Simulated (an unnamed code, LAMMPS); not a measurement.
**Liquid hydrogen fluoride at 273 K (98 atoms) in motion**

How do the atoms of liquid hydrogen fluoride at 273 K (98 atoms) move, and what local order do they keep?

Main program and level: unnamed code; Kohn-Sham DFT, revPBE, PAW (set soft_2), plane waves.

**1. Set-up**

The cell holds 98 atoms: 49 F and 49 H. Cell: a = 11.756 Å, b = 11.756 Å, c = 11.756 Å, α = 90.0°, β = 90.0°, γ = 90.0°. 49 hydrogen fluoride placed at random, at 1 g/cm³; overlaps pushed apart, then 10 ps at 373 K with a harmonic two-site HF with charges of 0.5 e and a 12-6 site on F. Snapshot after 20 ps at 273 K and fixed volume.

What the set-up can't give: The starting topology of bonds comes from the classical model, and needn't be the one that DFT or experiment would give. The Brillouin zone is sampled at Γ only, in a cell whose shortest periodic width is 12 Å.

**2. How the cell was made**

A classical potential makes the cell.

This step: classical MD, a harmonic two-site HF with charges of 0.5 e and a 12-6 site on F (LAMMPS 22 Jul 2025 - Update 4).

File in.lmp:

```
# liquid hydrogen fluoride
units real
atom_style full
boundary p p p
bond_style harmonic
angle_style harmonic
dihedral_style opls
improper_style harmonic
special_bonds lj 0 0 0.5 coul 0 0 0.75
read_data data.lmp
neigh_modify delay 0 every 1 check yes one 4000
comm_modify cutoff 12.0
timestep 0.5
thermo_style custom step time temp pe press density
thermo_modify norm yes
# push overlapping molecules apart
pair_style soft 2.6
pair_coeff * * 0.0
variable a equal ramp(1,60)
fix ad all adapt 1 pair soft a * * v_a
velocity all create 373 694828 mom yes dist gaussian
fix lim all nve/limit 0.03
fix lan all langevin 373 373 50 694829 zero yes
thermo 1000
run 3000 post no
unfix ad
pair_style lj/cut/coul/long 9.0
pair_modify mix arithmetic tail yes
pair_coeff 1 1 0.1200 2.8300   # F
pair_coeff 2 2 0.0000 1.0000   # H
kspace_style pppm 1.0e-4
thermo 100
minimize 1e-5 1e-3 300 3000
reset_timestep 0
# [... 14 lines left out ...]
compute msd all msd com yes
thermo 5000
fix md all nvt temp 273 273 100
run 20000 post no
print "== T273: mean square displacement over the hold $(c_msd[4]:%.2f) A^2"
unfix md
uncompute msd
write_dump all custom T273.dump id type xs ys zs modify sort id
```

Command:

```sh
$ lmp -in in.lmp -log none -nocite
```

Numbers of over 12 decimals in the logs are rounded to 6 here.

Output:

```text
LAMMPS (22 Jul 2025 - Update 4)
Reading data file ...
  orthogonal box = (0 0 0) to (11.75571 11.75571 11.75571)
  98 atoms
  orthogonal box = (0 0 0) to (11.75571 11.75571 11.75571)
  49 bonds
   Step          Time           Temp          PotEng         Press         Density
         0   0              373            0.18575158    -11695.633      1.0019995
      1000   500            381.66603      0.43362431     5695.4033      1.0019995
      2000   1000           341.55713      0.30643506     10996.806      1.0019995
      3000   1500           365.31402      0.36246675     13739.514      1.0019995
PPPM initialization ...
  G vector (1/distance) = 0.30877468
  grid = 8 8 8
  estimated relative force accuracy = 2.5625825e-05
   Step          Time           Temp          PotEng         Press         Density
      3000   1500           365.31402      0.52774629     6678.1746      1.0019995
[... 13 lines left out ...]
      2000   1000           347.93131     -5.3173678      3044.319       1.0019995
   Step          Time           Temp          PotEng         Press         Density
      2000   1000           347.93131     -5.3173678      3044.319       1.0019995
[... 5 lines left out ...]
   Step          Time           Temp          PotEng         Press         Density
[... 4 lines left out ...]
   Step          Time           Temp          PotEng         Press         Density
[... 2 lines left out ...]
     25000   24000          263.50891     -5.8749891      1900.1035      1.0019995
     30000   29000          264.74373     -5.887621       932.30409      1.0019995
     35000   34000          228.29429     -5.838093       6641.3195      1.0019995
     37000   36000          295.15908     -5.7626047      5049.0498      1.0019995
== T273: mean square displacement over the hold 31.25 A^2
```

The input also reads data.lmp (atoms, bonds and types; not printed here).

**3. Single point at the start**

The forces at the start show how far the geometry lies from a minimum of this functional.

File input.yaml:

```yaml
crystal:
  lattice:
    - [11.75571, 0.0, 0.0]
    - [0.0, 11.75571, 0.0]
    - [0.0, 0.0, 11.75571]
  atoms:
    - { symbol: F, position: [0.89888, 0.00773, 0.07491] }
    - { symbol: H, position: [0.90768, 0.08213, 0.05] }
    - { symbol: F, position: [0.28904, 0.95628, 0.17386] }
    - { symbol: H, position: [0.30055, 0.01115, 0.23023] }
    - { symbol: F, position: [0.09636, 0.16994, 0.88941] }
    - { symbol: H, position: [0.15095, 0.13486, 0.93723] }
    - { symbol: F, position: [0.63344, 0.72936, 0.33642] }
    - { symbol: H, position: [0.64126, 0.74535, 0.25464] }
    - { symbol: F, position: [0.00316, 0.6331, 0.15247] }
    - { symbol: H, position: [0.98294, 0.7043, 0.12408] }
    - { symbol: F, position: [0.61042, 0.20531, 0.57814] }
    - { symbol: H, position: [0.66104, 0.26496, 0.56636] }
    - { symbol: F, position: [0.5326, 0.4556, 0.38973] }
    - { symbol: H, position: [0.51266, 0.44706, 0.46698] }
    - { symbol: F, position: [0.60881, 0.29456, 0.84304] }
    - { symbol: H, position: [0.68383, 0.27281, 0.81327] }
    - { symbol: F, position: [0.83789, 0.48684, 0.80316] }
    - { symbol: H, position: [0.91538, 0.5121, 0.81396] }
    - { symbol: F, position: [0.42526, 0.03029, 0.94344] }
    - { symbol: H, position: [0.43902, 0.97384, 0.88709] }
    - { symbol: F, position: [0.66467, 0.45056, 0.23188] }
    - { symbol: H, position: [0.60744, 0.47414, 0.28383] }
    - { symbol: F, position: [0.19851, 0.48378, 0.33228] }
    - { symbol: H, position: [0.12349, 0.46719, 0.30591] }
    - { symbol: F, position: [0.23874, 0.85324, 0.50628] }
    - { symbol: H, position: [0.25272, 0.78098, 0.47441] }
    - { symbol: F, position: [0.03234, 0.15755, 0.6019] }
    - { symbol: H, position: [0.07137, 0.08726, 0.59594] }
    - { symbol: F, position: [0.21442, 0.47152, 0.94672] }
    - { symbol: H, position: [0.18794, 0.46944, 0.87116] }
    - { symbol: F, position: [0.65315, 0.78091, 0.14142] }
    - { symbol: H, position: [0.65791, 0.77341, 0.06072] }
    - { symbol: F, position: [0.86908, 0.19674, 0.01511] }
    - { symbol: H, position: [0.84408, 0.25679, 0.06421] }
    - { symbol: F, position: [0.22661, 0.39028, 0.11767] }
    - { symbol: H, position: [0.2131, 0.42711, 0.05269] }
    - { symbol: F, position: [0.8939, 0.29459, 0.56872] }
    - { symbol: H, position: [0.94766, 0.23759, 0.5739] }
    - { symbol: F, position: [0.36238, 0.29935, 0.45842] }
    - { symbol: H, position: [0.38033, 0.2993, 0.37779] }
    - { symbol: F, position: [0.96579, 0.30326, 0.82245] }
    - { symbol: H, position: [0.01704, 0.25019, 0.84911] }
    - { symbol: F, position: [0.23947, 0.83441, 0.02652] }
    - { symbol: H, position: [0.26494, 0.87936, 0.08991] }
    - { symbol: F, position: [0.1232, 0.68818, 0.95299] }
    - { symbol: H, position: [0.17025, 0.75064, 0.97502] }
    - { symbol: F, position: [0.98173, 0.82802, 0.08119] }
    - { symbol: H, position: [0.96893, 0.90618, 0.06943] }
    - { symbol: F, position: [0.78773, 0.26121, 0.77676] }
    - { symbol: H, position: [0.86621, 0.29131, 0.79633] }
    - { symbol: F, position: [0.67898, 0.75374, 0.94817] }
    - { symbol: H, position: [0.69666, 0.75266, 0.87183] }
    - { symbol: F, position: [0.34432, 0.02302, 0.37372] }
    - { symbol: H, position: [0.40533, 0.02372, 0.42862] }
    - { symbol: F, position: [0.78412, 0.32501, 0.14378] }
    - { symbol: H, position: [0.72808, 0.38134, 0.1759] }
    - { symbol: F, position: [0.76368, 0.86591, 0.58091] }
    - { symbol: H, position: [0.77408, 0.92329, 0.52376] }
    - { symbol: F, position: [0.20858, 0.37851, 0.56714] }
    - { symbol: H, position: [0.26308, 0.34467, 0.5143] }
    - { symbol: F, position: [0.54678, 0.35486, 0.01868] }
    - { symbol: H, position: [0.56422, 0.34358, 0.93983] }
    - { symbol: F, position: [0.98484, 0.60193, 0.87404] }
    - { symbol: H, position: [0.04645, 0.64266, 0.91214] }
    - { symbol: F, position: [0.41158, 0.91064, 0.80089] }
    - { symbol: H, position: [0.40776, 0.87423, 0.73235] }
    - { symbol: F, position: [0.16955, 0.46638, 0.75599] }
    - { symbol: H, position: [0.17622, 0.43992, 0.67865] }
    - { symbol: F, position: [0.71898, 0.36289, 0.53043] }
    - { symbol: H, position: [0.79406, 0.34729, 0.55805] }
    - { symbol: F, position: [0.35725, 0.30796, 0.251] }
    - { symbol: H, position: [0.32278, 0.3514, 0.18704] }
    - { symbol: F, position: [0.59225, 0.21684, 0.18989] }
    - { symbol: H, position: [0.56168, 0.27513, 0.14503] }
    - { symbol: F, position: [0.64047, 0.5045, 0.74936] }
    - { symbol: H, position: [0.71959, 0.50603, 0.77194] }
    - { symbol: F, position: [0.69053, 0.07443, 0.27429] }
    - { symbol: H, position: [0.64855, 0.13007, 0.22919] }
    [... 14 atom lines left out ...]
    - { symbol: F, position: [0.71658, 0.77165, 0.75534] }
    - { symbol: H, position: [0.72055, 0.80804, 0.68167] }
    - { symbol: F, position: [0.14582, 0.00569, 0.57669] }
    - { symbol: H, position: [0.18669, 0.93826, 0.54937] }
    - { symbol: F, position: [0.52101, 0.47546, 0.59185] }
    - { symbol: H, position: [0.57056, 0.47007, 0.65557] }
kpoints:
  mp_grid: { grid: [1, 1, 1] }
hamiltonian:
  xc: revpbe
scf:
  occupations: { method: fixed }
output:
  forces: true
```

Command:

```sh
$ dft run input.yaml --threads 4 --pin off --max-ram 8192MiB --backend cpu --events-out ev --progress --plain --runs-dir out
```

Output:

```text
Engine: dft, aarch64-unknown-linux-gnu
Pseudopotentials: kind: paw
Pseudopotential: F, paw, valence charge 7, recommended cutoff 420 eV (normal), F.paw
Pseudopotential: H, paw, valence charge 1, recommended cutoff 420 eV (normal), H.paw
[... 5 lines on functional and potentials left out ...]
Crystal: 98 atoms, lattice volume = 1624.601 Å³
Basis set: ecut = 420 eV, 31559 PW (Γ), exchange–correlation on 160×160×160 points (8 copies of the dense FFT grid, shifted against one another)
Bands: 294, of which v1, the nominal top of the filled ones, is band 196 counted from 1 (195 counted from 0)
Symmetry: 1 space group operations
Space group: P1 (ITA 1), of the structure as read, at distance tolerance 1.2e-4 Å
k-points: 1
[... 6 lines on functional and potentials left out ...]
Initial density: superposition of atomic densities (neutral atoms: chi_scale 0, normalization atom), corrected by the library's trained network
Initial wavefunctions: pseudopotential atomic-orbital guess
Functional: x = revpbe(κ = 1.245, μ = 0.219515), c = pbe(β = 0.066725)
SCF iter   1: F=—  HF=-40475.269847 eV  |F-HF|=—  |Δ(HF+E_count)|=         —  Δρ=5.18e-3  dr2=3.76e-1  ethr=1.77e-3  ⟨swp⟩=5.0  Hψ=900  notcnv=0  defer=93
preconditioner: auto → Resta (q_TF=auto, 2.153 Å⁻¹)  ε∞=1.8  [insulator: Δε(μ)=7.358 eV  Ē_g=20.196 eV  n_scr=256 (ndim 8)  ℏωp=18.2 eV  f_vac=0.505  ε∞_Penn≈1.8]
SCF iter   2: F=—  HF=-40475.125348 eV  |F-HF|=—  |Δ(HF+E_count)|=   1.44e-1  Δρ=2.38e-3  dr2=7.07e-2  ethr=9.58e-5  ⟨swp⟩=2.0  Hψ=430  notcnv=0  defer=93
SCF iter   3: F=—  HF=-40475.101408 eV  |F-HF|=—  |Δ(HF+E_count)|=   2.39e-2  Δρ=7.57e-4  dr2=1.45e-2  ethr=1.80e-5  ⟨swp⟩=3.0  Hψ=358  notcnv=0  defer=56
automatic band count: iteration 3 solves 254 bands in place of 294: the levels show a gap, and the empty bands left out lie too high to hold charge; the band table lists the bands solved (type scf.n_extra_bands for more)
SCF iter   4: F=—  HF=-40475.089834 eV  |F-HF|=—  |Δ(HF+E_count)|=   1.16e-2  Δρ=2.51e-4  dr2=9.61e-4  ethr=3.69e-6  ⟨swp⟩=4.0  Hψ=356  notcnv=0  defer=56
SCF iter   5: F=—  HF=-40475.087538 eV  |F-HF|=—  |Δ(HF+E_count)|=   2.30e-3  Δρ=1.13e-4  dr2=1.41e-4  ethr=2.45e-7  ⟨swp⟩=3.0  Hψ=386  notcnv=0  defer=56
SCF iter   6: F=—  HF=-40475.087255 eV  |F-HF|=—  |Δ(HF+E_count)|=   2.83e-4  Δρ=3.97e-5  dr2=1.57e-5  ethr=3.60e-8  ⟨swp⟩=2.0  Hψ=401  notcnv=0  defer=56
SCF iter   7: F=—  HF=-40475.087107 eV  |F-HF|=—  |Δ(HF+E_count)|=   1.48e-4  Δρ=1.02e-5  dr2=1.30e-6  ethr=4.01e-9  ⟨swp⟩=2.0  Hψ=452  notcnv=0  defer=56
SCF iter   8: F=—  HF=-40475.087104 eV  |F-HF|=—  |Δ(HF+E_count)|=   3.25e-6  Δρ=4.81e-6  dr2=2.25e-7  ethr=3.31e-10  ⟨swp⟩=3.0  Hψ=431  notcnv=0  defer=56
SCF iter   9: F=-40475.087104 eV  HF=-40475.087104 eV  |F-HF|=6.85e-8  |Δ(HF+E_count)|=   2.99e-7  Δρ=1.33e-6  dr2=2.18e-8  ethr=2.55e-11  ⟨swp⟩=5.0  Hψ=837  notcnv=0
SCF 1 converged in 9 iterations: F = -40475.087104 eV  dr2 = 2.18e-8
  greatest PAW one-centre occupation: 0.933 electrons in one spin orbital (limit 2), on the F atom at site 68 (counted from 0), in its partial waves of l = 0
SCF converged after 9 iterations
Free energy (F): -40475.087104 eV
Harris-Foulkes:  -40475.087104 eV  (|F-HF|=6.85e-8)
Internal energy: -40475.087104 eV  (E = F + TS)
E sigma→0 (E₀):  -40475.087104 eV
Fermi energy:    -5.724519 eV
--- Per-component energies (eV) ---
  E_band       = -5127.454016
  E_kinetic    = 10804.628428
  E_local      = -51513.149090  (includes V_loc(G=0)·N_el)
  E_nonlocal   = 3657.805462
  E_hartree    = 20374.212440
  E_xc         = -4343.851907
  E_vxc        = -5550.083046  (∫ρ·V_xc dr)
  E_paw        = -9928.747784  (= ΣΔE_a)
  E_vpaw       = -3275.120286  (= ΣTr[D̂ρ^β])
  E_aug_tail   = 0.049664  (compensation charges beyond the density's cutoff)
  E_ewald      = -9525.217985
  E_core_change = -0.816333  (= ΣΔE_core)
  E_smearing   = -0.000000  (= −TS)
  E_closure    = -0.000000  (closes the sum)
  Σ components = -40475.087104   (vs F -40475.087104, Δ=0.00e0)
--- Forces (eV/Å), atoms counted from 1 ---
  atom   1  F     -0.09070319    -1.75218884     0.69407052
  atom   2  H     -0.16163560     1.82788090    -0.49646186
  atom   3  F      0.11294707    -0.03360520     0.06867301
  atom   4  H      0.37900734     0.27247649     1.07306905
  atom   5  F     -1.05997908     0.23393777    -1.00887152
  atom   6  H      1.07386551    -0.26696941     0.47295596
  atom   7  F      0.59923105    -0.11563960    -0.81555524
  atom   8  H     -0.16097632     0.02164231     0.30676533
  atom   9  F      0.47478682    -0.06136654    -0.60125104
  atom  10  H     -0.47881074     1.49013963    -0.33088020
  atom  11  F     -1.40748060    -2.03483129     1.20255675
  atom  12  H      1.13385413     1.84156407    -0.83009410
  atom  13  F     -0.35297063     0.05550096    -1.49448303
  atom  14  H      0.38429310     0.24455104     1.14782288
[...]
atom  97  F     -1.35817431    -0.13825473    -0.42381595
  atom  98  H      0.61257732     0.12270820     0.26674090
  max |Σ_I F_I| component: 7.78e-5 eV/Å
```

Run time: 9.1 s. Hardware: 4 threads of Arm Neoverse V2, shared host; peak memory 1.4 GiB; 35 s of CPU time.

In the SCF lines HF is the Harris–Foulkes energy and dr2 the Hartree energy of the density residual, in eV; the loop may stop once dr2 is under the threshold and the program's other checks hold. Hψ counts applications of the Hamiltonian.

Read from the output:

```yaml
free_energy: -40475.0871 eV
free_energy_per_atom: -413.0111 eV/atom
scf_cycles: 9
r_m_s_force_component: 0.8456 eV/Å
longest_force: 5.033 eV/Å
fermi_energy: -5.725 eV
```

The r.m.s. force component of 0.85 eV/Å sets the starting point.

Length of the force by element:

```
element  coordination  atoms  mean length of the force (eV/Å)  spread  least  most
      F           all     49                             1.42   0.804  0.136  5.03
      H           all     49                             1.06   0.719  0.304  3.78
```

[end of part 1 of 3]

[Logs are printed without paths, hosts, clocks, repeated set-up lines and the standing remarks that a program may print on its own settings, such as how far it seeks lower states.]

[Hosts, paths, dates, database ids (printed as entryN), source tags and the programs' standing remarks are cut or masked in the printed files.]
